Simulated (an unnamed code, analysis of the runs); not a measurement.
# Scatterers in a linear Sn chain, part 5 of 5

Which defect blocks the current most, and in which spin?

unnamed code; DFT PBEsol, plane waves, PAW; relaxation of a chain's period (the session's first sound run).

So far, conductance of the junction (G₀): step 5 (transmission, 12 atoms, defect one Sn replaced by Ag) 1.30; step 8 (transmission, 12 atoms, defect one Sn replaced by Be) 1.70.

## 11. Transmission, 13 atoms, defect H placed at the side, bridge site

This step: DFT PBEsol, plane waves, PAW; transmission of a junction in a chain (unnamed code).

The transmission is computed for this geometry in the same way.

Input file input.yaml:

```yaml
crystal:
  lattice:
    - [7.5, 0.0, 0.0]
    - [0.0, 7.5, 0.0]
    - [0.0, 0.0, 32.3459294596]
  atoms:
    - { symbol: Sn, position: [0.5, 0.5, 0.0] }
    - { symbol: Sn, position: [0.5, 0.5, 0.083333333] }
    - { symbol: Sn, position: [0.5, 0.5, 0.166666667] }
    - { symbol: Sn, position: [0.5, 0.5, 0.25] }
    - { symbol: Sn, position: [0.5, 0.5583816423, 0.3373080507] }
    - { symbol: Sn, position: [0.5, 0.5903321007, 0.4226319205] }
    - { symbol: Sn, position: [0.5, 0.4406062519, 0.5074577517] }
    - { symbol: Sn, position: [0.5, 0.448819826, 0.5935677283] }
    - { symbol: Sn, position: [0.5, 0.64811882, 0.6714059311] }
    - { symbol: Sn, position: [0.5, 0.5, 0.75] }
    - { symbol: Sn, position: [0.5, 0.5, 0.833333333] }
    - { symbol: Sn, position: [0.5, 0.5, 0.916666667] }
    - { symbol: H, position: [0.5, 0.6349035532, 0.5500869609] }
kpoints:
  mp_grid: { grid: [1, 1, 4] }
scf:
  occupations: { method: fermi_dirac, width: 0.05 }
hamiltonian:
  xc: pbesol
output:
  transmission:
    e_range: [-2, 2]
    de: 0.035
    kmesh: [1, 1]
    reduced_basis: true
    leads: [[11, 0]]
  dos: { projected: true, e_range: [-4, 3] }
  write_potential: true
  write_density: true
  volumetric_format: npy
```

Started as:

```
dft run input.yaml --threads 4 --pin off --max-ram 8192MiB --backend cpu --events-out ev --progress --plain --runs-dir out
```

Numbers of over 12 decimals in the logs are rounded to 6 here.

The program printed:

```text
[...]
Crystal: 13 atoms, lattice volume = 1819.459 Å³
Basis set: ecut = 420 eV, 35557 PW (Γ)
Bands: 102, of which v1, the nominal top of the filled ones, is band 85 counted from 1 (84 counted from 0)
Symmetry: 2 space group operations
[...]
k-points: 3 of 4 (time reversal used)
[...]
SCF iter   1: F=—  HF=-71394.483986 eV  |F-HF|=—  |Δ(HF+E_count)|=         —  Δρ=2.81e-3  dr2=1.44e0  ethr=1.77e-3  ⟨swp⟩=6.3  Hψ=1163  notcnv=0
[...]
SCF iter   9: F=-71394.404548 eV  HF=-71394.404548 eV  |F-HF|=6.18e-9  |Δ(HF+E_count)|=   4.33e-8  Δρ=7.82e-7  dr2=3.04e-8  ethr=5.92e-11  ⟨swp⟩=11.3  Hψ=1154  notcnv=0
SCF 1 converged in 9 iterations: F = -71394.404548 eV  dr2 = 3.04e-8
[...]
transmission: 41 of 246 steps passed
transmission: 82 of 246 steps passed
[...]
transmission: 246 of 246 steps passed
[...]
SCF converged after 9 iterations
Free energy (F): -71394.404548 eV
[...]
Internal energy: -71394.291953 eV  (E = F + TS)
E sigma→0 (E₀):  -71394.348250 eV
Entropy (-TS):   -0.112595 eV (-8.661 meV/atom)
Fermi energy:    -1.679800 eV
[...]
--- Band table (eV) ---
  k-point 0: bands = [... 81 lower, -1.9694, -1.9172, -1.8892, -1.7557, -1.4872, -1.2312, -1.1240, -1.0998, ... 13 higher]
  k-point 1: bands = [... 81 lower, -2.0432, -2.0154, -1.7455, -1.7189, -1.5335, -1.3806, -1.0900, -0.9385, ... 13 higher]
  k-point 2: bands = [... 81 lower, -2.1417, -2.0172, -1.7934, -1.5972, -1.5418, -1.4401, -1.2267, -0.7648, ... 13 higher]
--- Transmission ---
  basis      : 497 plane waves across, 41 finite elements along
  points     : 1, standing for a mesh of 1 x 1
[...]
filled         : 5.7 meV under the level at which it is neutral
    channels       : 3.000000e0 a spin
[...]
junction   : crystal 0 to crystal 0, 0.65 to 30.30 Å
    transmission   : 2.045201e0 a spin
[...]
conductance    : 2.8121e14 S/m² at 300 K (2.8118e14 on every other energy)
[...]
resistance     : 1.1361e-3 Ω µm² beyond half of each lead's own
```

Wall time 47 s (4 threads of AMD EPYC 7B13 (Zen 3), shared host); peak memory 2.4 GiB.

This step gave:

| Property | Result |
| --- | --- |
| energy at zero smearing | -71394.3483 eV |
| transmission at the energy nearest the Fermi level, one spin | 2.045 |
| step of the lead's Hamiltonian | 5.4 meV |
| conductance of the junction | 2.042 G₀ |

Table of transmission, one spin by energy, zero at the Fermi level:

| energy (eV) | transmission, one spin |
| --- | --- |
| -2.000 | 0.400 |
| -1.895 | 0.475 |
| -1.790 | 0.562 |
| -1.685 | 0.655 |
| -1.615 | 0.717 |
| -1.510 | 0.796 |
| -1.405 | 0.842 |
| -1.370 | 0.847 |
| -1.300 | 0.840 |
| -1.195 | 0.790 |
| -1.090 | 0.704 |
| -0.985 | 0.594 |
| -0.915 | 0.506 |
| -0.810 | 1.03 |
| -0.705 | 1.49 |
| -0.600 | 1.60 |
| -0.495 | 1.69 |
| -0.390 | 1.80 |
| -0.285 | 1.90 |
| -0.215 | 1.96 |
| -0.110 | 2.02 |
| -0.005 | 2.05 |
| 0.100 | 2.03 |
| 0.205 | 1.99 |
| 0.310 | 1.94 |
| 0.415 | 1.89 |
| 0.485 | 1.87 |
| 0.590 | 1.86 |
| 0.695 | 1.87 |
| 0.800 | 1.92 |
| 0.905 | 2.00 |
| 1.010 | 2.11 |
| 1.115 | 2.24 |
| 1.185 | 2.32 |
| 1.290 | 2.41 |
| 1.395 | 2.45 |
| 1.500 | 2.42 |
| 1.605 | 2.34 |
| 1.710 | 2.25 |
| 1.815 | 2.15 |
| 1.885 | 2.10 |

Table of open channels of the lead, one spin by energy, zero at the Fermi level:

energy (eV), open channels of the lead, one spin and a bar from the least value:
```
   -2.000       1.00 
   -1.895       1.00 
   -1.790       1.00 
   -1.685       1.00 
   -1.615       1.00 
   -1.510       1.00 
   -1.405       1.00 
   -1.300       1.00 
   -1.195       1.00 
   -1.090       1.00 
   -0.985       1.00 
   -0.915       1.00 
   -0.810       3.00 ##############################
   -0.705       3.00 ##############################
   -0.600       3.00 ##############################
   -0.495       3.00 ##############################
   -0.390       3.00 ##############################
   -0.285       3.00 ##############################
   -0.215       3.00 ##############################
   -0.110       3.00 ##############################
   -0.005       3.00 ##############################
    0.100       3.00 ##############################
    0.205       3.00 ##############################
    0.310       3.00 ##############################
    0.415       3.00 ##############################
    0.485       3.00 ##############################
    0.590       3.00 ##############################
    0.695       3.00 ##############################
    0.800       3.00 ##############################
    0.905       3.00 ##############################
    1.010       3.00 ##############################
    1.115       3.00 ##############################
    1.185       3.00 ##############################
    1.290       3.00 ##############################
    1.395       3.00 ##############################
    1.500       3.00 ##############################
    1.605       3.00 ##############################
    1.710       3.00 ##############################
    1.815       3.00 ##############################
    1.885       3.00 ##############################
```

Projected DOS an atom over height of the atomic layer and energy from the Fermi level. Layers: Sn Sn Sn Sn Sn Sn Sn H Sn Sn Sn Sn Sn (hydrogen named only where alone); broadened by a Gaussian of 0.15 eV, since few k-points sample the long cell.

Ten even steps from '_' (0.01 states/eV) to '@' (2.39 states/eV), each cell a mean:
```
--::--::==--==__==::--::::
--..==::==----__==--==::--
--------::--==__--++::----
::==::++::==--__::====::==
--==::==::==::__::==------
==--======**::__::**--==--
++==++--**%%--__--++++====
++++==**@@##==__--==++**++
####@@@@##**++__++****%%%%
%%%%##**------__++****####
........__....__..::::....
__________....__..::..____
__________....__......____
__________________________
______..__________________
..............__..........
__________________________
____________------________
____________======________
________________..________
............______........
__________________________
```
Columns: height of the atomic layer (Å) from 0 to 29.7 (not evenly spaced); rows upwards: energy from the Fermi level (eV) from -3.98 to 1.47.

The conductance is 2.04 G₀, with 3 channels a spin open in the lead. The lead's Hamiltonian steps by 5.4 meV, which the program lets pass, though it counts in the error estimate.

## 12. Landauer integrals, 13 atoms

This step: Landauer integrals over the computed T(E), interpolated linearly between its energies (analysis of the runs above).

Numbers from this step:

| Quantity | Value |
| --- | --- |
| conductance at 300 K, interpolated from T(E) | 2.041 G₀ |
| thermopower at 300 K | -0.08554 μV/K |
| Lorenz number over L0 | 0.9937 |

T(E) held rigid; rough near sharp steps of T(E). The conductance at 300 K by shift of the leads' level:

shift of the leads' level (eV), conductance at 300 K (G₀) and a bar from the least value:
```
     -1.6       0.73 ##
     -1.4       0.84 ####
     -1.2       0.79 ###
     -1.0       0.61 
     -0.8       1.07 ########
     -0.6       1.60 ################
     -0.4       1.79 ###################
     -0.2       1.97 ######################
      0.0       2.04 #######################
      0.2       1.99 #######################
      0.4       1.90 #####################
      0.6       1.86 ####################
      0.8       1.92 ######################
      1.0       2.10 ########################
      1.2       2.33 ############################
      1.4       2.44 ##############################
      1.6       2.35 ############################
```

T(E) held rigid; rough near sharp steps of T(E). Thermopower at 300 K against shift of the leads' level:

shift of the leads' level (eV), thermopower at 300 K (μV/K) and a bar from the least value:
```
    -1.65       -9.2 ###################
    -1.55       -6.8 #####################
    -1.40       -1.7 ########################
    -1.30        2.2 ##########################
    -1.20        5.9 ############################
    -1.10        9.3 ##############################
    -0.95       -0.1 ########################
    -0.85      -41.7 
    -0.75      -21.8 ############
    -0.65       -6.6 #####################
    -0.50       -4.0 ######################
    -0.40       -4.1 ######################
    -0.30       -3.6 ######################
    -0.15       -2.0 #######################
    -0.05       -0.7 ########################
     0.05        0.5 #########################
     0.15        1.3 #########################
     0.30        1.8 ##########################
     0.40        1.5 #########################
     0.50        0.8 #########################
     0.65       -0.7 ########################
     0.75       -1.8 #######################
     0.85       -2.9 #######################
     0.95       -3.7 ######################
     1.10       -3.8 ######################
     1.20       -3.1 #######################
     1.30       -1.8 #######################
     1.40       -0.1 ########################
     1.55        2.2 ##########################
     1.65        2.8 ##########################
```

The two levels move by half the bias each and T(E) is held rigid. The current from the zero-bias T(E) by bias:

| bias (V) | current from the zero-bias T(E) (μA) |
| --- | --- |
| 0.000 | 0 |
| 0.100 | 15.8 |
| 0.200 | 31.5 |
| 0.300 | 47.2 |
| 0.400 | 62.6 |
| 0.500 | 77.8 |
| 0.600 | 92.8 |
| 0.700 | 107 |
| 0.800 | 122 |
| 0.900 | 136 |
| 1.000 | 150 |
| 1.100 | 164 |
| 1.200 | 177 |
| 1.300 | 190 |
| 1.400 | 203 |
| 1.500 | 216 |
| 1.600 | 228 |
| 1.700 | 239 |
| 1.800 | 250 |
| 1.900 | 260 |
| 2.000 | 270 |

The thermopower is -0.0855 μV/K. The Lorenz ratio is 0.99, where the Wiedemann-Franz law gives 1. Moving the level by up to 0.1 eV either way gives -1.4 to 0.96 μV/K.

## 13. A repeat with changed settings

This step: DFT PBEsol, plane waves, PAW; transmission of a junction in a chain; changed: output.transmission.e_range = [1, -1], scf.max_iter = 60 (unnamed code).

System of this step: linear Sn chain, one Sn replaced by Ag. The cell holds 12 atoms: 11 Sn and 1 Ag. Cell: a = 7.500 Å, b = 7.500 Å, c = 32.454 Å, α = 90.0°, β = 90.0°, γ = 90.0°. Regions: held atoms, 7 atoms (7 Sn); free atoms, 5 atoms (4 Sn and 1 Ag). Vacuum lies along a and b. The structure's axis is c.

The input of the transmission run (one Sn replaced by Ag) is made doubtful on purpose. The ELF is not written this time.

Input file input.yaml:

```yaml
crystal:
  lattice:
    - [7.5, 0.0, 0.0]
    - [0.0, 7.5, 0.0]
    - [0.0, 0.0, 32.4539294596]
  atoms:
    - { symbol: Sn, position: [0.5, 0.5, 0.0] }
    - { symbol: Sn, position: [0.5, 0.5, 0.083056017] }
    - { symbol: Sn, position: [0.5, 0.5, 0.166112034] }
    - { symbol: Sn, position: [0.5, 0.5, 0.249168051] }
    - { symbol: Sn, position: [0.5, 0.5, 0.3356414445] }
    - { symbol: Sn, position: [0.5, 0.5, 0.4175643893] }
    - { symbol: Ag, position: [0.5, 0.5, 0.5] }
    - { symbol: Sn, position: [0.5, 0.5, 0.5824356107] }
    - { symbol: Sn, position: [0.5, 0.5, 0.6643585555] }
    - { symbol: Sn, position: [0.5, 0.5, 0.750831949] }
    - { symbol: Sn, position: [0.5, 0.5, 0.833887966] }
    - { symbol: Sn, position: [0.5, 0.5, 0.916943983] }
kpoints:
  mp_grid: { grid: [1, 1, 4] }
scf:
  occupations: { method: fermi_dirac, width: 0.05 }
  max_iter: 60
hamiltonian:
  xc: pbesol
output:
  transmission:
    e_range: [1, -1]
    de: 0.035
    kmesh: [1, 1]
    reduced_basis: true
    leads: [[11, 0]]
  dos: { projected: true, e_range: [-4, 3] }
  write_potential: true
  write_density: true
  volumetric_format: npy
```

The program printed:

```text
Error: invalid value for `output.transmission.e_range`: [1, -1] eV must be finite with min < max
```

Wall time 0.12 s (4 threads); peak memory 0.11 GiB.

The input was rejected at the start.

The program's message: “Error: invalid value for `output.transmission.e_range`: [1, -1] eV must be finite with min < max”

The change that led to it: output.transmission.e_range = [1, -1].

## 14. Summary of results

```yaml
conductance_of_the_perfect_wire: 3.00 G₀
conductance_one_sn_replaced_by_ag: 1.30 G₀
thermopower_one_sn_replaced_by_ag: 7.01 μV/K
conductance_one_sn_replaced_by_be: 1.70 G₀
thermopower_one_sn_replaced_by_be: 3.81 μV/K
conductance_h_placed_at_the_side_bridge_site: 2.04 G₀
thermopower_h_placed_at_the_side_bridge_site: -0.0855 μV/K
```

What this shows: The lowest conductance comes with one Sn replaced by Ag (1.30 G₀) and the highest with H placed at the side, bridge site (2.04 G₀). With one Sn replaced by Ag, 43 % of the conductance of that run's own lead (3.00 G₀) is left. With one Sn replaced by Be, 57 % of the conductance of that run's own lead (3.00 G₀) is left. With H placed at the side, bridge site, 68 % of the conductance of that run's own lead (3.00 G₀) is left. Transport is coherent and elastic here: the atoms are frozen, so scattering by vibrations plays no part. With H placed at the side, bridge site several atoms of the wire itself moved far in the relaxation, so the changed stretch between the held leads may scatter as well as the defect. Adsorbates are named by the site where they were placed; the distances after each relaxation show where they ended. The free region is short: held atoms still bear up to 0.8 eV/Å after a relaxation. In 1 run the program finds the step of the lead's Hamiltonian too large, so longer leads may change the transmission. A cell with an odd number of electrons ran without spin; a level of the scatterer near the Fermi level could split if spin were allowed. The lead's cell of one atom keeps the chain straight and evenly spaced; a zigzag or dimerised form may lie lower.

[Logs are printed without paths, hosts, clocks, repeated set-up lines and the standing remarks that a program may print on its own settings, such as how far it seeks lower states.]

[Hosts, paths, dates, database ids (printed as entryN), source tags and the programs' standing remarks are cut or masked in the printed files.]
